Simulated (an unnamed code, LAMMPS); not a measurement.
# Molecular dynamics of glassy 64SiO2-28Al2O3-4SrO-4Li2O (mol %) (88 atoms), part 2 of 3

Aim: follow glassy 64SiO2-28Al2O3-4SrO-4Li2O (mol %) (88 atoms) for a short time with forces from DFT, then look at structure and electrons in the last frame.

unnamed code; Kohn-Sham DFT, PBE, PAW (set soft_2), plane waves.

The cell: 16 Si, 14 Al, 1 Sr, 2 Li and 55 O. The quench rate of 200 K/ps far exceeds what a furnace or splat quench reaches. The network of bonds at the start is that of the classical potential that made the cell. The Brillouin zone is sampled at Γ only, in a cell whose shortest periodic width is 10 Å.

So far. Step 3 (Dynamics at 900 K): Mean square displacement from the first frame to the last: Si 0.11 Å², Al 0.12 Å², Sr 0.65 Å², Li 0.73 Å², O 0.18 Å².

## Step 3: Dynamics at 900 K (continued)

The mean square displacement by time lag:

| time lag (fs) | Al (Å²) | Li (Å²) | O (Å²) | Si (Å²) | Sr (Å²) |
| --- | --- | --- | --- | --- | --- |
| 1.0 | 8.3e-5 | 2.7e-4 | 1.2e-4 | 7.7e-5 | 7.4e-5 |
| 7.0 | 0.00393 | 0.0130 | 0.00577 | 0.00357 | 0.00365 |
| 13.0 | 0.0125 | 0.0428 | 0.0179 | 0.0109 | 0.0126 |
| 25.0 | 0.0357 | 0.132 | 0.0484 | 0.0269 | 0.0460 |
| 31.0 | 0.0469 | 0.180 | 0.0631 | 0.0329 | 0.0699 |
| 37.0 | 0.0567 | 0.223 | 0.0769 | 0.0381 | 0.0978 |
| 43.0 | 0.0651 | 0.260 | 0.0892 | 0.0428 | 0.129 |
| 49.0 | 0.0720 | 0.295 | 0.0994 | 0.0472 | 0.164 |
| 61.0 | 0.0818 | 0.361 | 0.113 | 0.0545 | 0.240 |
| 67.0 | 0.0849 | 0.397 | 0.117 | 0.0573 | 0.280 |
| 73.0 | 0.0868 | 0.434 | 0.121 | 0.0595 | 0.320 |
| 79.0 | 0.0878 | 0.470 | 0.124 | 0.0612 | 0.362 |
| 85.0 | 0.0883 | 0.500 | 0.128 | 0.0629 | 0.402 |
| 97.0 | 0.0887 | 0.537 | 0.136 | 0.0669 | 0.483 |
| 103.0 | 0.0894 | 0.545 | 0.141 | 0.0688 | 0.522 |
| 109.0 | 0.0907 | 0.552 | 0.145 | 0.0701 | 0.561 |
| 115.0 | 0.0927 | 0.563 | 0.150 | 0.0708 | 0.598 |
| 121.0 | 0.0954 | 0.579 | 0.153 | 0.0713 | 0.635 |
| 133.0 | 0.102 | 0.634 | 0.160 | 0.0735 | 0.705 |
| 139.0 | 0.105 | 0.667 | 0.163 | 0.0756 | 0.738 |
| 146.0 | 0.108 | 0.706 | 0.166 | 0.0781 | 0.774 |

Over the second half of 291 fs the temperature averages 898 K with swings of 67 K r.m.s. The conserved energy stays within 0.17 meV/atom, peak to peak. From first frame to last Li has the largest mean square displacement, 0.73 Å² at the end; the farthest move is 1.01 Å. The count of bonds goes from 134 in the first frame to 137 in the last, by one set of cutoffs: 2 pairs passed out of them and 5 came within. The run spans 0.29 ps, too short for its means to be equilibrium values.

## Step 4: Structure statistics late in the run

The g(r) is a mean over the second half; what follows it is taken at the last frame.

Density 2.77 g/cm³, 12.33 Å³ an atom.

Mean of 14 frames. g(r), total and by pair (bins of 0.2 Å):

```csv
r (Å),total,O-O,O-Si,O-Al,O-Li,O-Sr,Si-Si
1.50,0.68,0.00,2.83,0.18,0.00,0.00,0.00
1.70,3.10,0.00,8.45,5.84,0.46,0.00,0.00
1.90,0.85,0.00,0.34,3.42,3.42,0.00,0.00
2.10,0.17,0.00,0.06,0.42,2.34,0.00,0.00
2.30,0.16,0.25,0.06,0.06,1.04,0.63,0.00
2.50,0.70,1.57,0.04,0.06,0.27,1.88,0.00
2.70,1.31,2.92,0.10,0.16,0.35,3.29,0.48
2.90,1.19,2.03,0.25,0.34,0.40,1.48,1.90
3.10,1.17,1.23,0.46,0.57,0.87,0.30,2.98
3.30,1.01,0.91,0.74,0.89,1.44,0.20,0.87
3.50,0.84,0.67,1.17,0.97,0.98,0.65,0.12
3.70,0.91,0.59,1.60,1.11,1.09,0.94,0.30
3.90,1.01,0.59,1.55,1.48,1.04,1.23,1.01
4.10,1.07,0.58,1.71,1.60,0.85,1.44,0.66
4.30,1.15,0.72,1.55,1.65,1.42,1.27,1.20
4.50,1.02,0.87,1.01,1.22,1.26,0.71,1.36
4.70,0.98,1.14,0.71,0.91,0.86,1.29,0.96
4.90,0.97,1.31,0.61,0.61,0.73,1.38,0.84
```

Bonds by pair of elements; cutoffs follow the first minimum of g(r), held within bounds set by covalent radii, and pairs that aren't listed don't count as bonded:

| pair A-B | cutoff (Å) | bonds | mean length (Å) | spread (Å) | shortest (Å) | B about A | A about B |
| --- | --- | --- | --- | --- | --- | --- | --- |
| O-Si | 2.16 | 65 | 1.65 | 0.078 | 1.50 | 1.18 | 4.06 |
| O-Al | 2.38 | 57 | 1.82 | 0.127 | 1.58 | 1.04 | 4.07 |
| O-Li | 2.58 | 8 | 2.01 | 0.158 | 1.83 | 0.145 | 4 |
| O-Sr | 3.23 | 7 | 2.69 | 0.121 | 2.44 | 0.127 | 7 |

How many atoms have how many bonded neighbours:

| element | mean | 2 | 3 | 4 | 5 | 7 |
| --- | --- | --- | --- | --- | --- | --- |
| Al | 4.07 | 0 | 0 | 13 | 1 | 0 |
| Li | 4 | 0 | 0 | 2 | 0 | 0 |
| O | 2.49 | 28 | 27 | 0 | 0 | 0 |
| Si | 4.06 | 0 | 0 | 15 | 1 | 0 |
| Sr | 7 | 0 | 0 | 0 | 0 | 1 |

Bond angles (no mean is given where the spread exceeds 20°):

| angle | count | mean (°) | spread (°) |
| --- | --- | --- | --- |
| O-Si-O | 100 | 109 | 10.9 |
| O-Al-O | 88 | 109 | 14.7 |
| Al-O-Si | 43 | 128 | 15.4 |
| O-Sr-O | 21 | - | - |
| Al-O-Al | 19 | 123 | 19 |

Oxygen atoms by the number of network formers (Si, P, Ge, B, Al, As, Ga) bound to them:

```
network formers bound to O  O atoms  per cent
                         0        0         0
                         1        0         0
                         2       43      78.2
                         3       12      21.8
```

Network units: each former by its oxygen neighbours and how many of them bridge to another former:

| former | O neighbours | bridging O | atoms |
| --- | --- | --- | --- |
| Si | 4 | 4 | 15 |
| Si | 5 | 5 | 1 |
| Al | 4 | 4 | 13 |
| Al | 5 | 5 | 1 |

Bond length by coordination (bonds to H left out):

| element | coordination | atoms | mean bond length (Å) |
| --- | --- | --- | --- |
| Al | 4 | 13 | 1.81 |
| Al | 5 | 1 | 1.89 |
| O | 2 | 28 | 1.66 |
| O | 3 | 27 | 1.89 |
| Si | 4 | 15 | 1.64 |
| Si | 5 | 1 | 1.75 |

Rings of the network by King's shortest-path rule, up to 12 atoms, one path for each pair of neighbours; H, halogens, alkali and alkaline-earth atoms are left out, and the last column divides by all other atoms, bonded or not:

| ring size (atoms) | rings | per network atom |
| --- | --- | --- |
| 4 | 2 | 0.024 |
| 6 | 8 | 0.094 |
| 8 | 13 | 0.153 |
| 10 | 22 | 0.259 |
| 12 | 25 | 0.294 |

By these cutoffs 93 % of Al atoms have 4, all Li atoms have 4, 51 % of O atoms have 2 and 94 % of Si atoms have 4 bonded neighbours. The O-Si-O angle averages 109° with a spread of 11°. 78 % of the oxygens bridge two formers (Si and Al) and 0 % are non-bridging; 22 % join three. The commonest Si unit has 4 oxygens, 4 of them shared with other formers (15 of 16 atoms). Rings of 12 atoms are the most common (36 % of those counted); sizes run from 4 to 12, where the search stops.

## Step 5: Single point at the last frame

The last frame is solved once more, with the analyses that the dynamics left out.

The input, input.yaml:

```yaml
crystal:
  lattice:
    - [10.27707, 0.0, 0.0]
    - [0.0, 10.27707, 0.0]
    - [0.0, 0.0, 10.27707]
  atoms:
    - { symbol: Si, position: [0.73736, 0.17935, 0.71743] }
    - { symbol: Si, position: [0.61432, 0.53687, 0.81531] }
    - { symbol: Si, position: [0.42289, 0.47032, 0.21827] }
    - { symbol: Si, position: [0.61302, 0.24689, 0.23548] }
    - { symbol: Si, position: [0.87703, 0.13584, 0.31614] }
    - { symbol: Si, position: [0.3497, 0.45413, 0.70454] }
    - { symbol: Si, position: [0.23788, 0.45503, 0.97421] }
    - { symbol: Si, position: [0.93461, 0.91588, 0.91132] }
    - { symbol: Si, position: [0.77765, 0.40876, 0.02386] }
    - { symbol: Si, position: [0.14597, 0.50963, 0.34036] }
    - { symbol: Si, position: [0.2451, 0.0055, 0.23018] }
    - { symbol: Si, position: [0.01135, 0.8262, 0.62935] }
    - { symbol: Si, position: [0.74945, 0.75468, 0.74608] }
    - { symbol: Si, position: [0.27911, 0.17843, 0.96934] }
    - { symbol: Si, position: [0.83188, 0.88813, 0.1889] }
    - { symbol: Si, position: [0.64845, 0.55147, 0.34972] }
    - { symbol: Al, position: [0.0686, 0.79582, 0.34327] }
    - { symbol: Al, position: [0.0364, 0.13942, 0.75798] }
    - { symbol: Al, position: [0.53304, 0.7703, 0.52] }
    - { symbol: Al, position: [0.17234, 0.7385, 0.8801] }
    - { symbol: Al, position: [0.12717, 0.20776, 0.43695] }
    - { symbol: Al, position: [0.98492, 0.20989, 0.03743] }
    - { symbol: Al, position: [0.57523, 0.05474, 0.51558] }
    - { symbol: Al, position: [0.53559, 0.30822, 0.53655] }
    - { symbol: Al, position: [0.54794, 0.911, 0.25016] }
    - { symbol: Al, position: [0.91504, 0.58075, 0.1825] }
    - { symbol: Al, position: [0.2238, 0.66741, 0.56948] }
    - { symbol: Al, position: [0.57099, 0.10825, 0.97913] }
    - { symbol: Al, position: [0.31243, 0.15017, 0.66153] }
    - { symbol: Al, position: [0.48026, 0.80718, 0.86641] }
    - { symbol: Sr, position: [0.84846, 0.38445, 0.51984] }
    - { symbol: Li, position: [0.66261, 0.69149, 0.07006] }
    - { symbol: Li, position: [0.32833, 0.90727, 0.03971] }
    - { symbol: O, position: [0.75156, 0.59349, 0.75902] }
    - { symbol: O, position: [0.64799, 0.43238, 0.92719] }
    - { symbol: O, position: [0.11697, 0.64287, 0.42685] }
    - { symbol: O, position: [0.38563, 0.91524, 0.22287] }
    - { symbol: O, position: [0.14491, 0.17139, 0.60718] }
    - { symbol: O, position: [0.68701, 0.8392, 0.16681] }
    - { symbol: O, position: [0.08053, 0.53478, 0.19398] }
    - { symbol: O, position: [0.6689, 0.15042, 0.84976] }
    - { symbol: O, position: [0.17705, 0.30141, 0.00685] }
    - { symbol: O, position: [0.89721, 0.23136, 0.72768] }
    - { symbol: O, position: [0.80398, 0.85448, 0.84612] }
    - { symbol: O, position: [0.15449, 0.88092, 0.22992] }
    - { symbol: O, position: [0.59082, 0.10412, 0.16248] }
    - { symbol: O, position: [0.44276, 0.04697, 0.62244] }
    - { symbol: O, position: [0.8652, 0.75405, 0.63366] }
    - { symbol: O, position: [0.84193, 0.99084, 0.31141] }
    - { symbol: O, position: [0.14799, 0.57964, 0.94037] }
    - { symbol: O, position: [0.22023, 0.13677, 0.82053] }
    - { symbol: O, position: [0.22804, 0.12297, 0.33212] }
    - { symbol: O, position: [0.81058, 0.55512, 0.04754] }
    - { symbol: O, position: [0.00555, 0.08222, 0.91382] }
    - { symbol: O, position: [0.22762, 0.05791, 0.06987] }
    - { symbol: O, position: [0.38626, 0.32307, 0.62687] }
    - { symbol: O, position: [0.51541, 0.18295, 0.41944] }
    - { symbol: O, position: [0.97676, 0.18697, 0.20531] }
    - { symbol: O, position: [0.86381, 0.97112, 0.05637] }
    - { symbol: O, position: [0.48188, 0.3252, 0.22299] }
    - { symbol: O, position: [0.59139, 0.78853, 0.68981] }
    - { symbol: O, position: [0.57785, 0.90928, 0.42299] }
    - { symbol: O, position: [0.66401, 0.31856, 0.65384] }
    - { symbol: O, position: [0.70279, 0.35239, 0.14915] }
    - { symbol: O, position: [0.96685, 0.14525, 0.43951] }
    - { symbol: O, position: [0.99059, 0.94856, 0.73054] }
    - { symbol: O, position: [0.89206, 0.33034, 0.97981] }
    - { symbol: O, position: [0.49679, 0.95513, 0.95989] }
    - { symbol: O, position: [0.7198, 0.05301, 0.62015] }
    - { symbol: O, position: [0.59979, 0.427, 0.43453] }
    - { symbol: O, position: [0.04778, 0.82524, 0.95158] }
    - { symbol: O, position: [0.31167, 0.40033, 0.84719] }
    - { symbol: O, position: [0.49191, 0.51471, 0.71514] }
    - { symbol: O, position: [0.36046, 0.75227, 0.53011] }
    - { symbol: O, position: [0.57491, 0.67, 0.91048] }
    - { symbol: O, position: [0.6328, 0.66716, 0.43879] }
    - { symbol: O, position: [0.32969, 0.77856, 0.87754] }
    - { symbol: O, position: [0.3378, 0.50087, 0.09165] }
    - { symbol: O, position: [0.80829, 0.54706, 0.31054] }
    - { symbol: O, position: [0.42454, 0.22987, 0.98144] }
    - { symbol: O, position: [0.08493, 0.38264, 0.41542] }
    - { symbol: O, position: [0.12411, 0.72765, 0.69843] }
    - { symbol: O, position: [0.75331, 0.236, 0.33151] }
    - { symbol: O, position: [0.23113, 0.51655, 0.63226] }
    - { symbol: O, position: [0.54789, 0.56534, 0.22237] }
    - { symbol: O, position: [0.30345, 0.48679, 0.33383] }
    - { symbol: O, position: [0.05764, 0.85884, 0.48932] }
    - { symbol: O, position: [0.94034, 0.76882, 0.21732] }
kpoints:
  mp_grid: { grid: [1, 1, 1] }
hamiltonian:
  xc: pbe
scf:
  occupations: { method: fixed }
output:
  forces: true
  stress: true
  populations: true
  dos:
    method: { smearing: { sigma: 0.15 } }
    de: 0.1
    projected: { site_lists: { Al: [Al], Li: [Li], O: [O], Si: [Si], Sr: [Sr] } }
  eigenvalues: true
  write_density: true
  write_potential: true
  volumetric_format: npy
```

Started as:

```
> dft run input.yaml --threads 4 --pin off --max-ram 8192MiB --backend cpu --events-out ev --progress --plain --runs-dir out
```

Numbers of over 12 decimals in the logs are rounded to 6 here.

Output:

```text
[...]
Crystal: 88 atoms, lattice volume = 1085.445 Å³
Basis set: ecut = 420 eV, 21247 PW (Γ), exchange–correlation on 144×144×144 points (8 copies of the dense FFT grid, shifted against one another)
Bands: 314, of which v1, the nominal top of the filled ones, is band 226 counted from 1 (225 counted from 0)
Symmetry: 1 space group operations
[...]
k-points: 1
[...]
SCF iter   1: F=—  HF=-52955.405163 eV  |F-HF|=—  |Δ(HF+E_count)|=         —  Δρ=2.47e-3  dr2=7.14e-2  ethr=1.77e-3  ⟨swp⟩=5.0  Hψ=1231  notcnv=0  defer=86
[...]
SCF iter   9: F=-52955.415179 eV  HF=-52955.415179 eV  |F-HF|=1.74e-8  |Δ(HF+E_count)|=   1.36e-9  Δρ=1.41e-6  dr2=2.39e-8  ethr=2.21e-11  ⟨swp⟩=20.0  Hψ=3357  notcnv=0
SCF 1 converged in 9 iterations: F = -52955.415179 eV  dr2 = 2.39e-8
[...]
SCF converged after 9 iterations
Free energy (F): -52955.415179 eV
[...]
Internal energy: -52955.415179 eV  (E = F + TS)
E sigma→0 (E₀):  -52955.415179 eV
Fermi energy:    3.965108 eV
[...]
--- Forces (eV/Å), atoms counted from 1 ---
  atom   1  Si     1.19241823     0.89963596    -1.39539231
  atom   2  Si    -0.38570222     1.05617716     2.53355933
  atom   3  Si    -2.05653095    -1.08638021     0.51304963
  atom   4  Si     2.32778629    -0.61074561     1.36930342
  atom   5  Si     1.33715951     3.77680924    -0.02953237
  atom   6  Si    -0.50674040    -1.09208888     1.18661795
  atom   7  Si    -0.35102780     0.93146038     0.99160410
  atom   8  Si     0.14880857     4.45400224    -0.03706704
  atom   9  Si    -6.51359140     1.02710769     0.01680950
  atom  10  Si     0.21946087    -1.96760963    -1.11609475
  atom  11  Si     1.34292980     0.55581453    -0.53894336
  atom  12  Si    -2.59991488     0.14548178     2.97714900
  atom  13  Si    -0.95376368    -1.35684770    -3.77656935
  atom  14  Si    -0.45836116    -0.69283701    -0.26969094
[...]
atom  87  O      0.07513504     1.99794601     0.68650504
  atom  88  O     -1.33693875    -1.06222915     0.63763459
  max |Σ_I F_I| component: 8.44e-5 eV/Å
--- Stress (GPa, compression-positive) ---
        1.605549       0.559733      -0.038739
        0.559732       5.347782       0.908775
       -0.038744       0.908767       3.554547
  P = ⅓ Tr σ = 3.5026 GPa (35.026 kbar)
--- Band table (eV) ---
[...]
--- Löwdin populations: 88 sites ---
  site symbol       q [e]
     0     Si      2.3489
     1     Si      2.2641
     2     Si      2.2244
[...]
87      O      6.7734
  spilling = 0.011528 (of n_electrons = 452.000000)
```

It took 6.7 s on 4 threads of Intel Xeon 6975P-C (Granite Rapids), shared host; peak memory 1.4 GiB.

Read from the output:

- free energy: -52955.4152 eV
- free energy per atom: -601.7661 eV/atom
- SCF cycles: 9
- pressure: 3.503 GPa
- r.m.s. force component: 1.382 eV/Å
- longest force: 6.594 eV/Å
- Fermi energy: 3.965 eV
- gap (highest filled to lowest empty level): 3.744 eV
- spilling of the projection: 0.01153

Neighbours are counted within 2.16 Å (O-Si), 2.38 Å (O-Al), 2.58 Å (O-Li), 3.23 Å (O-Sr), the cutoffs taken from the dynamics.

Length of the force by element and coordination:

```csv
element,coordination,atoms,mean length of the force (eV/Å),spread,least,most
Al,all,14,2.24,1.15,0.591,5.48
Al,4,13,2.15,1.14,0.591,5.48
Al,5,1,3.40,0,3.40,3.40
Li,all,2,1.01,0.0503,0.957,1.06
O,all,55,1.87,0.991,0.261,5.20
O,2,28,1.95,1.03,0.531,5.20
O,3,27,1.79,0.936,0.261,4.48
Si,all,16,2.90,1.41,0.873,6.59
Si,4,15,2.80,1.39,0.873,6.59
Si,5,1,4.46,0,4.46,4.46
Sr,all,1,0.768,0,0.768,0.768
```

Löwdin charges by element and coordination (they lack the spilled electrons, 0.059 e an atom on average):

| element | coordination | atoms | mean charge (e) | spread | least | most |
| --- | --- | --- | --- | --- | --- | --- |
| Al | all | 14 | 1.36 | 0.0325 | 1.30 | 1.44 |
| Al | 4 | 13 | 1.36 | 0.0337 | 1.30 | 1.44 |
| Al | 5 | 1 | 1.36 | 0 | 1.36 | 1.36 |
| Li | all | 2 | 0.837 | 0.0267 | 0.810 | 0.864 |
| O | all | 55 | -0.816 | 0.043 | -0.941 | -0.751 |
| O | 2 | 28 | -0.801 | 0.0303 | -0.877 | -0.762 |
| O | 3 | 27 | -0.832 | 0.048 | -0.941 | -0.751 |
| Si | all | 16 | 1.72 | 0.033 | 1.65 | 1.78 |
| Si | 4 | 15 | 1.72 | 0.0341 | 1.65 | 1.78 |
| Si | 5 | 1 | 1.72 | 0 | 1.72 | 1.72 |
| Sr | all | 1 | 1.86 | 0 | 1.86 | 1.86 |

States in the cell by windows of 1 eV, zero at the Fermi level; the larger projections on atomic orbitals stand beside the total:

```
from (eV)  to (eV)  total   O p  Si p   O s
      -18      -17   41.6   0.4   4.5  32.7
      -17      -16   13.7   0.2   1.0  11.0
      -16      -15    6.5   0.0   0.0   3.3
      -15      -14    3.5   0.1   0.0   0.2
      -14      -10    0.0   0.0   0.0   0.0
      -10       -9    2.0   1.3   0.1   0.1
       -9       -8   10.2   6.9   0.5   0.5
       -8       -7   11.8   8.2   0.7   0.6
       -7       -6   22.7  16.8   2.3   0.6
       -6       -5   35.1  26.9   3.9   0.8
       -5       -4   37.2  29.9   2.9   1.1
       -4       -3   51.1  43.7   2.1   1.3
       -3       -2   56.6  51.6   1.1   0.8
       -2       -1   62.6  59.2   0.7   0.6
       -1        0   38.5  36.7   0.3   0.3
        0        1    2.4   2.3   0.0   0.0
        1        3    0.0   0.0   0.0   0.0
        3        4    1.9   0.1   0.0   0.5
        4        5    0.1   0.0   0.0   0.0
```

With fixed occupations the program's Fermi level is the highest filled level; weight inside the gap is the broadening of levels at its edges.

Between -26 and -18 eV lie 51 more states.

[end of part 2 of 3]

[Logs are printed without paths, hosts, clocks, repeated set-up lines and the standing remarks that a program may print on its own settings, such as how far it seeks lower states.]

[Hosts, paths, dates, database ids (printed as entryN), source tags and the programs' standing remarks are cut or masked in the printed files.]
